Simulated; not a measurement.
# What other settings do to the phonons of La2C (built on the sites of a database entry of Y2C)

Which inputs matter for the phonons of La2C (built on the sites of a database entry of Y2C), and which break the run?

Method: DFT PBE, scalar-relativistic, plane waves, norm-conserving pseudopotentials.

The structure was built from a prototype and need not be the compound's stable phase.

## Step 1: Starting point

Symmetry: R-3m, No. 166, trigonal system. Conventional cell: a = 3.731 Å, b = 3.731 Å, c = 20.898 Å, α = 90.00°, β = 90.00°, γ = 120.00°. La has 3 C at 2.60 Å nearest. Nearest to C lie 6 La at 2.60 Å. Farther neighbours are not listed.

As a file:

```cif
data_structure
_symmetry_space_group_name_H-M 'R-3m:H'
_symmetry_Int_Tables_number 166
_cell_length_a 3.7314
_cell_length_b 3.7314
_cell_length_c 20.8980
_cell_angle_alpha 90.000
_cell_angle_beta 90.000
_cell_angle_gamma 120.000
_cell_volume 251.98
loop_
_atom_site_label
_atom_site_type_symbol
_atom_site_symmetry_multiplicity
_atom_site_Wyckoff_symbol
_atom_site_fract_x
_atom_site_fract_y
_atom_site_fract_z
_atom_site_occupancy
La1 La 6 c 0.33333 0.66667 0.93072 1
C1 C 3 a 0.00000 0.00000 0.00000 1
```

## Step 2: Modes at Γ

The cell comes from relaxations at this level that are not shown. The zone centre is the only wavevector solved here; it holds the modes that light can see, as far as symmetry allows. No field response is asked, since the mesh shows no gap.

Contents of input.yaml:

```yaml
crystal:
  lattice:
    - [1.865676915, 1.0771472552, 6.966003581]
    - [-1.865676915, 1.0771472552, 6.966003581]
    - [0.0, -2.154299952, 6.9660027396]
  atoms:
    - { symbol: La, position: [0.2640532806, 0.2640532806, 0.2640532806] }
    - { symbol: La, position: [0.7359467194, 0.7359467194, 0.7359467194] }
    - { symbol: C, position: [0.0, 0.0, 0.0] }
kpoints:
  mp_grid: { grid: [12, 12, 12] }
hamiltonian:
  xc: pbe
  pseudopotentials: { kind: nc }
scf:
  occupations: { method: methfessel_paxton, width: 0.15 }
output:
  eigenvalues: true
phonons:
  method: dfpt
```

Launch:

```
$ dft run input.yaml --threads 8 --pin off --max-ram 14336MiB --backend cpu --events-out ev --progress --plain --runs-dir out
```

Numbers of over 12 decimals in the logs are rounded to 6 here.

Output:

```text
Engine: dft, aarch64-unknown-linux-gnu
Pseudopotentials: kind: nc
Pseudopotential: La, nc, valence charge 11, recommended cutoff 1496.626244 eV (normal), La.nc.paw
Pseudopotential: C, nc, valence charge 4, recommended cutoff 1115.666836 eV (normal), C.nc.paw
Functional definition: PBE
  parameter kappa = 0.804
  parameter beta = 0.066725
  exchange = pbe_x(kappa = kappa, mu = beta*pi^2/3)
  correlation = pbe_c(beta = beta)
Crystal: 3 atoms, lattice volume = 83.994 Å³
Basis set: ecut = 1496.626244 eV, 11059 PW (Γ), exchange–correlation on 192×192×192 points (8 copies of the dense FFT grid, shifted against one another)
Bands: 17, of which v1, the nominal top of the filled ones, is band 13 counted from 1 (12 counted from 0)
Symmetry: 12 space group operations
k-points: 476 of 1728 (irreducible under 2 space group operations, time reversal used)
Non-local potential: La, projectors of the file, l = 0: 2, l = 1: 2, l = 2: 2, l = 3: 2
Non-local potential: C, projectors of the file, l = 0: 2, l = 1: 2
Initial density: superposition of atomic densities (chi_scale 0.1, normalization cell, long waves kept (reshape's long-wave potential 0.14 eV rms))
Initial wavefunctions: pseudopotential atomic-orbital guess
Functional: x = pbe(κ = 0.804, μ = 0.219515), c = pbe(β = 0.066725)
SCF iter   1: F=—  HF=-2075.403395 eV  |F-HF|=—  |Δ(HF+E_count)|=         —  Δρ=4.74e-2  dr2=9.14e0  ethr=3.10e-3  ⟨swp⟩=21.1  Hψ=107545  notcnv=0
preconditioner: auto → Kerker (q_TF=auto, 2.244 Å⁻¹)  [metal: Δε(μ)=0.003 eV  Ē_g=11.809 eV  σ=0.150 eV  W_gap=0.01  n_scr=16 (ndim 8)  ℏωp=19.0 eV  f_vac=0.000  D(μ)=2.03/eV (n_scr^D=16)]
SCF iter   2: F=—  HF=-2074.312128 eV  |F-HF|=—  |Δ(HF+E_count)|=    1.09e0  S|Δr|=    0.00e0  Δρ=2.15e-2  dr2=2.13e0  ethr=3.10e-3  ⟨swp⟩=6.1  Hψ=23951  notcnv=0  defer=818
SCF iter   3: F=—  HF=-2074.034207 eV  |F-HF|=—  |Δ(HF+E_count)|=   2.78e-1  S|Δr|=    0.00e0  Δρ=1.02e-2  dr2=5.30e-1  ethr=3.10e-3  ⟨swp⟩=4.4  Hψ=16127  notcnv=0  defer=68
SCF iter   4: F=—  HF=-2073.962756 eV  |F-HF|=—  |Δ(HF+E_count)|=   7.15e-2  S|Δr|=    0.00e0  Δρ=2.99e-3  dr2=1.30e-2  ethr=2.04e-3  ⟨swp⟩=4.8  Hψ=14454  notcnv=0  defer=216
SCF iter   5: F=—  HF=-2073.971728 eV  |F-HF|=—  |Δ(HF+E_count)|=   8.97e-3  S|Δr|=    0.00e0  Δρ=9.27e-4  dr2=1.38e-3  ethr=5.00e-5  ⟨swp⟩=5.7  Hψ=22948  notcnv=0  defer=4
SCF iter   6: F=—  HF=-2073.971699 eV  |F-HF|=—  |Δ(HF+E_count)|=   2.92e-5  S|Δr|=    0.00e0  Δρ=3.94e-4  dr2=1.62e-4  ethr=5.30e-6  ⟨swp⟩=2.8  Hψ=15040  notcnv=0
SCF iter   7: F=—  HF=-2073.971690 eV  |F-HF|=—  |Δ(HF+E_count)|=   9.57e-6  S|Δr|=    0.00e0  Δρ=1.35e-4  dr2=1.87e-5  ethr=6.24e-7  ⟨swp⟩=4.0  Hψ=15752  notcnv=0
SCF iter   8: F=—  HF=-2073.971694 eV  |F-HF|=—  |Δ(HF+E_count)|=   4.41e-6  S|Δr|=    0.00e0  Δρ=4.45e-5  dr2=1.55e-6  ethr=7.19e-8  ⟨swp⟩=4.4  Hψ=18433  notcnv=0
SCF iter   9: F=—  HF=-2073.971670 eV  |F-HF|=—  |Δ(HF+E_count)|=   2.38e-5  S|Δr|=    0.00e0  Δρ=1.29e-5  dr2=2.55e-7  ethr=5.97e-9  ⟨swp⟩=4.6  Hψ=19887  notcnv=0
SCF iter  10: F=—  HF=-2073.971670 eV  |F-HF|=—  |Δ(HF+E_count)|=   2.87e-9  S|Δr|=    0.00e0  Δρ=2.74e-6  dr2=8.51e-9  ethr=9.81e-10  ⟨swp⟩=3.6  Hψ=15332  notcnv=0
SCF iter  11: F=—  HF=-2073.971670 eV  |F-HF|=—  |Δ(HF+E_count)|=   3.48e-9  S|Δr|=    0.00e0  Δρ=6.51e-7  dr2=5.79e-10  ethr=3.27e-11  ⟨swp⟩=5.7  Hψ=20884  notcnv=0
SCF iter  12: F=—  HF=-2073.971670 eV  |F-HF|=—  |Δ(HF+E_count)|=  1.73e-11  S|Δr|=    0.00e0  Δρ=1.72e-7  dr2=4.43e-11  ethr=2.23e-12  ⟨swp⟩=4.9  Hψ=19344  notcnv=0
SCF iter  13: F=-2073.971670 eV  HF=-2073.971670 eV  |F-HF|=0.00e0  |Δ(HF+E_count)|=  5.14e-10  S|Δr|=    0.00e0  Δρ=3.84e-8  dr2=1.66e-12  ethr=1.00e-12  ⟨swp⟩=48.8  Hψ=152960  notcnv=0
SCF 1 converged in 13 iterations: F = -2073.971670 eV  dr2 = 1.66e-12
  Residual-converged pass: ⟨swp⟩=1.1  Hψ=10049  notcnv=0  max |occ|·‖R‖ = 7.1e-9 eV (tolerance 1.0e-8 eV)  dr2=1.66e-12  max |Δocc| = 6.5e-11
DFPT response loops at Γ: preconditioner auto → Kerker (q_TF=auto, 2.244 Å⁻¹) (partly filled bands, converged f_vac=0.000); β = 1.00, the filter's whole step (`scf.mixing.beta` (0.50) is not read by the response loops under this deck's `scf.mixing.preconditioner`; to damp them name `kerker` or `kerker_dos`, under which they read `scf.mixing.beta`, and type it under 1.00, their step now; both keys bind the ground state too); Broyden in place of MSR1
the run's response loops start from zero, take more passes and end by a threshold: the memory limit or budget leaves too little room for the subspace of the ground state's own states beside the solves, or none could be made (phonons.method)
SCF converged after 13 iterations
Stability not checked: this state was not tested for a lower state beside it, because cold or Methfessel-Paxton smearing, or corrected tetrahedra, fill the levels in a way that the test cannot read (fill_not_monotonic; see scf.lower_state_search)
Free energy (F): -2073.971670 eV
Harris-Foulkes:  -2073.971670 eV  (|F-HF|=0.00e0)
Internal energy: -2073.975352 eV  (E = F + TS)
E sigma→0 (E₀):  -2073.972591 eV
Entropy (-TS):   0.003681 eV (1.227 meV/atom)
Fermi energy:    10.505001 eV
Step filling:    the computed levels leave a gap of 0.0063 eV = 0.0 smearing widths at the electron count; against every level under it full and every level over it empty, smearing changes F+E_penalty+E_count by +1.975 meV and its σ→0 estimate by +1.054 meV
--- Per-component energies (eV) ---
  E_band       = -78.754974
  E_kinetic    = 574.915439
  E_local      = -1205.241717  (includes V_loc(G=0)·N_el)
  E_nonlocal   = 198.556907
  E_hartree    = 377.518401
  E_xc         = -513.628009
  E_vxc        = -402.022401  (∫ρ·V_xc dr)
  E_ewald      = -1506.096373
  E_smearing   = 0.003681  (= −TS)
  E_closure    = -0.000000  (closes the sum)
  Σ components = -2073.971670   (vs F -2073.971670, Δ=0.00e0)
--- Band table (eV; the first three rows and the last of 476) ---
  k-point 0: bands = [... 9 lower, 7.3661, 8.7086, 8.7086, 9.0200, 11.3872, 11.7607, 12.2196, 12.2196]
  k-point 1: bands = [... 9 lower, 7.5326, 8.3362, 8.7570, 9.4715, 11.4245, 11.5021, 12.0000, 12.1896]
  k-point 2: bands = [... 9 lower, 7.8651, 8.1801, 8.8743, 9.8804, 10.9253, 11.6853, 11.8009, 12.0845]
  k-point 475: bands = [... 9 lower, 7.2171, 8.7220, 8.7220, 9.5751, 10.7132, 11.7468, 12.0619, 12.2284]
--- Phonons (Γ-DFPT): 4 representative perturbations + reference, on 476 of 1728 k-points (Σ response iterations 29) ---
  k mesh reduced under 2 symmetry operations, with k and −k counted as one. Each operation leaves every solved perturbation unchanged. A smaller set is not used because it would not reduce the number of displacements times k-points to solve
  ASR residual: 2.062e-5 → 0.000e0 eV/Å²; symmetrization residual: 1.919e-4 eV/Å²
  ASR residual per site (eV/Å²): 2.06e-5 2.06e-5 1.14e-5
  Γ frequencies (cm⁻¹): 0.00 0.00 0.00 86.09 86.09 161.15 320.32 324.92 324.92
  non-analytic LO–TO correction: not included (Born effective charges unavailable; polar crystals: no LO–TO splitting at Γ)
```

It took 17 min on 8 threads of Arm Neoverse V2, shared host; peak memory 13 GiB; 2.2 h of CPU time.

Numbers from this step:

* volume per atom: 28.00 Å³
* gap on the k-mesh: 0 eV
* sum-rule residual before enforcement: 2.06e-5 eV/Å²
* point group: -3m
* highest optical mode at the zone centre (no LO-TO term): 324.9 cm⁻¹
* lowest optical zone-centre mode: 86.09 cm⁻¹

Patterns of degenerate modes are one choice out of their space. The modes at Γ (shares of kinetic energy by element, %):

```csv
mode,frequency (cm⁻¹),symmetry,La %,C %
1,0.0,acoustic,96,4
2,0.0,acoustic,96,4
3,0.0,acoustic,96,4
4,86.1,Eg,100,0
5,86.1,Eg,100,0
6,161.2,A1g,100,0
7,320.3,A2u,4,96
8,324.9,Eu,4,96
9,324.9,Eu,4,96
```

Displacements in mode 4 (86.1 cm⁻¹), the largest set to 1:
```
La1 -1.00  0.00  0.00
La2  1.00  0.00  0.00
C3   0.00  0.00  0.00
```

Displacements in mode 7 (320.3 cm⁻¹), the largest set to 1:
```
La1  0.00  0.00 -0.04
La2  0.00  0.00 -0.04
C3   0.00  0.00  1.00
```

Before it was imposed, the acoustic sum rule was missed by 2.1e-5 eV/Å². Small misses are needed for a sound result but don't prove that mesh and cutoff are converged. The lowest optical mode is real, 86.1 cm⁻¹.

## Step 3: Test: finite displacements in the unit cell alone

The change under test: finite displacements in the unit cell alone. Against the base run the input also has a cap on SCF iterations.

Edit input.yaml of step 2 so:

```diff
@@ -16,2 +16,3 @@
   occupations: { method: methfessel_paxton, width: 0.15 }
+  max_iter: 80
 output:
@@ -19,2 +20,2 @@
 phonons:
-  method: dfpt
+  method: fd
```

Output:

```text
Error: invalid value for `phonons.supercell`: required by the finite-displacement method on a deck with neither qmesh nor qpoints — the diagonal repeat sets the real-space truncation of the force constants; set supercell: [n1, n2, n3], or qmesh: [n1, n2, n3] to solve the wavevectors of that mesh each in its own smallest supercell, or method: dfpt for the supercell-free response
```

It took 0.02 s on 8 threads; peak memory 0.031 GiB.

The program refused the input before any cycle.

The program's message: “Error: invalid value for `phonons.supercell`: required by the finite-displacement method on a deck with neither qmesh nor qpoints — the diagonal repeat sets the real-space truncation of the force cons …”

The fault put into the input: finite displacements without a supercell.

## Step 4: Test: Gaussian smearing 0.01 eV

The change under test: Gaussian smearing 0.01 eV. Smearing changes how the states near the Fermi level or the gap screen a displacement. Against the base run the input also has a 2×2×2 q mesh.

input.yaml, the sections that differ from step 3:

```yaml
scf:
  occupations: { method: gaussian, width: 0.01 }
phonons:
  method: dfpt
  qmesh: [2, 2, 2]
  temperatures: { t_max: 1000, t_step: 50 }
  qpath:
    path:
      - [[0.0, 0.0, 0.0], [0.5, 0.5, 0.5], [0.81739316, 0.18260684, 0.5]]
      - [[0.5, -0.18260684, 0.18260684], [0.5, 0.0, 0.0], [0.0, 0.0, 0.0], [0.34130342, -0.34130342, 0.0]]
      - [[0.65869658, 0.0, 0.34130342], [0.5, 0.0, 0.5], [0.0, 0.0, 0.0]]
    npoints: 10
# crystal, kpoints, hamiltonian, output: as in step 3
```

Output:

```text
Warning: phonons: the dynamical matrix that this run interpolates holds no multipole term above the dipole-dipole one, and a site of this crystal is no centre of inversion, so its interpolated transverse optical and acoustic branches and sound speeds can stay off near Gamma, and the density of states and the thermodynamics with them. What a run solves at a wave vector of phonons.qpoints, Gamma apart, where the deck admits one, is free of this, and under fd what a larger phonons.supercell samples
[... 9 set-up lines as in the run before ...]
Crystal: 3 atoms, lattice volume = 83.994 Å³
Basis set: ecut = 1496.626244 eV, 11059 PW (Γ), exchange–correlation on 192×192×192 points (8 copies of the dense FFT grid, shifted against one another)
Bands: 17, of which v1, the nominal top of the filled ones, is band 13 counted from 1 (12 counted from 0)
[... 1 set-up line as in the run before ...]
k-points: 189 of 1728
[... 5 set-up lines as in the run before ...]
SCF iter   1: F=—  HF=-2075.401997 eV  |F-HF|=—  |Δ(HF+E_count)|=         —  Δρ=4.74e-2  dr2=9.16e0  ethr=3.10e-3  ⟨swp⟩=31.3  Hψ=57618  notcnv=0  defer=1
preconditioner: auto → Kerker (q_TF=auto, 2.244 Å⁻¹)  [metal: Δε(μ)=0.001 eV  Ē_g=11.804 eV  σ=0.010 eV  W_gap=0.06  n_scr=16 (ndim 8)  ℏωp=19.0 eV  f_vac=0.000  D(μ)=2.87/eV (n_scr^D=28)]
SCF iter   2: F=—  HF=-2074.312300 eV  |F-HF|=—  |Δ(HF+E_count)|=    1.09e0  Δρ=2.15e-2  dr2=2.13e0  ethr=3.10e-3  ⟨swp⟩=4.8  Hψ=8594  notcnv=0  defer=42
SCF iter   3: F=—  HF=-2074.032781 eV  |F-HF|=—  |Δ(HF+E_count)|=   2.80e-1  Δρ=1.02e-2  dr2=5.19e-1  ethr=3.10e-3  ⟨swp⟩=4.7  Hψ=6531  notcnv=0  defer=68
SCF iter   4: F=—  HF=-2073.964592 eV  |F-HF|=—  |Δ(HF+E_count)|=   6.82e-2  Δρ=2.96e-3  dr2=1.18e-2  ethr=2.00e-3  ⟨swp⟩=5.0  Hψ=6076  notcnv=0  defer=137
SCF iter   5: F=—  HF=-2073.973516 eV  |F-HF|=—  |Δ(HF+E_count)|=   8.92e-3  Δρ=8.98e-4  dr2=1.22e-3  ethr=4.54e-5  ⟨swp⟩=8.5  Hψ=12225  notcnv=0  defer=240
SCF iter   6: F=—  HF=-2073.973698 eV  |F-HF|=—  |Δ(HF+E_count)|=   1.82e-4  Δρ=3.59e-4  dr2=1.17e-4  ethr=4.70e-6  ⟨swp⟩=6.9  Hψ=9383  notcnv=0  defer=172
SCF iter   7: F=—  HF=-2073.973696 eV  |F-HF|=—  |Δ(HF+E_count)|=   1.84e-6  Δρ=1.19e-4  dr2=1.80e-5  ethr=4.51e-7  ⟨swp⟩=4.0  Hψ=6828  notcnv=0  defer=29
SCF iter   8: F=—  HF=-2073.973696 eV  |F-HF|=—  |Δ(HF+E_count)|=   3.20e-7  Δρ=3.81e-5  dr2=2.01e-6  ethr=6.92e-8  ⟨swp⟩=4.1  Hψ=5821  notcnv=0  defer=20
SCF iter   9: F=—  HF=-2073.973672 eV  |F-HF|=—  |Δ(HF+E_count)|=   2.41e-5  Δρ=6.67e-6  dr2=4.97e-8  ethr=7.72e-9  ⟨swp⟩=3.7  Hψ=6637  notcnv=0  defer=17
SCF iter  10: F=—  HF=-2073.973672 eV  |F-HF|=—  |Δ(HF+E_count)|=   4.16e-8  Δρ=1.22e-6  dr2=1.63e-9  ethr=1.91e-10  ⟨swp⟩=5.6  Hψ=7412  notcnv=0  defer=16
[...]
SCF 1 converged in 12 iterations: F = -2073.973672 eV  dr2 = 6.35e-12
[...]
eigensolver tolerance schedule: the retry pair's looser diagonalisation over-reported the residual by 6506.42 of it (diagonalisation noise at an unbounded share of the residual, at the tolerance the schedule requests for it); recorded, not acted on — ethr = c·dr2/N_el stays at c = 1.0e-1
[...]
SCF 2 converged in 10 iterations: F = -2073.973672 eV  dr2 = 5.44e-13
phonons: the bands overlap, so this run is a metal and interpolates without the dipole-dipole term. If the crystal is really an insulator or semiconductor, its LO-TO splitting is missing
NSCF: frozen V_eff on 189 k-points
WARN: eigensolver did not converge in 21 slots of this pass, the one above among them; of largest residual over every band (k=108): 1 band(s) unlocked (lowest unlocked band 16, counted from 0; max residual 1.22e-4 eV among the unlocked bands, 1.22e-4 eV over every band); of lowest unlocked band (k=7): band 16
NSCF: frozen V_eff on 476 k-points
DFPT response loops at q = (0, 0, 0) (fractional): preconditioner auto → Kerker (q_TF=auto, 2.244 Å⁻¹) (partly filled bands, converged f_vac=0.000); β = 1.00, the filter's whole step (`scf.mixing.beta` (0.50) is not read by the response loops under this deck's `scf.mixing.preconditioner`; to damp them name `kerker` or `kerker_dos`, under which they read `scf.mixing.beta`, and type it under 1.00, their step now; both keys bind the ground state too); Broyden in place of MSR1
NSCF: frozen V_eff on 952 k-points
DFPT response loops at q = (0, 0, -0.5) (fractional): mixed as the last ones told, above
phonons.qmesh, q = [0.0000, 0.0000, -0.5000]: its response loops end by a threshold and not by the error estimate of phonons.response_accuracy: the memory limit or budget leaves too little room for the wider subspace that this takes beside the solves, or none could be made (phonons.method)
NSCF: frozen V_eff on 1736 k-points
DFPT response loops at q = (0, -0.5, -0.5) (fractional): mixed as the last ones told, above
phonons.qmesh, q = [0.0000, -0.5000, -0.5000]: its response loops start from zero, take more passes and end by a threshold: the memory limit or budget leaves too little room for the subspace of the ground state's own states beside the solves, or none could be made (phonons.method)
```

It took 21 min on 8 threads; peak memory 13 GiB.

The run was cut off at the time limit after its SCF cycle had converged; no result of it is taken.

## Step 5: What came out

- highest optical mode at the zone centre (no LO-TO term), base: 325 cm⁻¹
- lowest optical zone-centre mode, base: 86.1 cm⁻¹

What this shows: With finite displacements in the unit cell alone the run was refused at the start: finite displacements without a supercell. With Gaussian smearing 0.01 eV the run was stopped at its time limit after 1286 s, which says nothing on the setting. With no gap, or one that is small against the smearing, the frequencies hang on the k mesh and the smearing, most of all near Kohn anomalies. Spin-orbit coupling is left out, which can matter for the heavy elements here. The starting cell was built on a prototype and not taken from a measurement, so the phase need not exist. These are harmonic frequencies at zero temperature: anharmonic shifts, linewidths and thermal expansion are left out.

[Logs are printed without paths, hosts, clocks, repeated set-up lines and the standing remarks that a program may print on its own settings, such as how far it seeks lower states.]

[Hosts, paths, dates, database ids (printed as entryN), source tags and the programs' standing remarks are cut or masked in the printed files.]
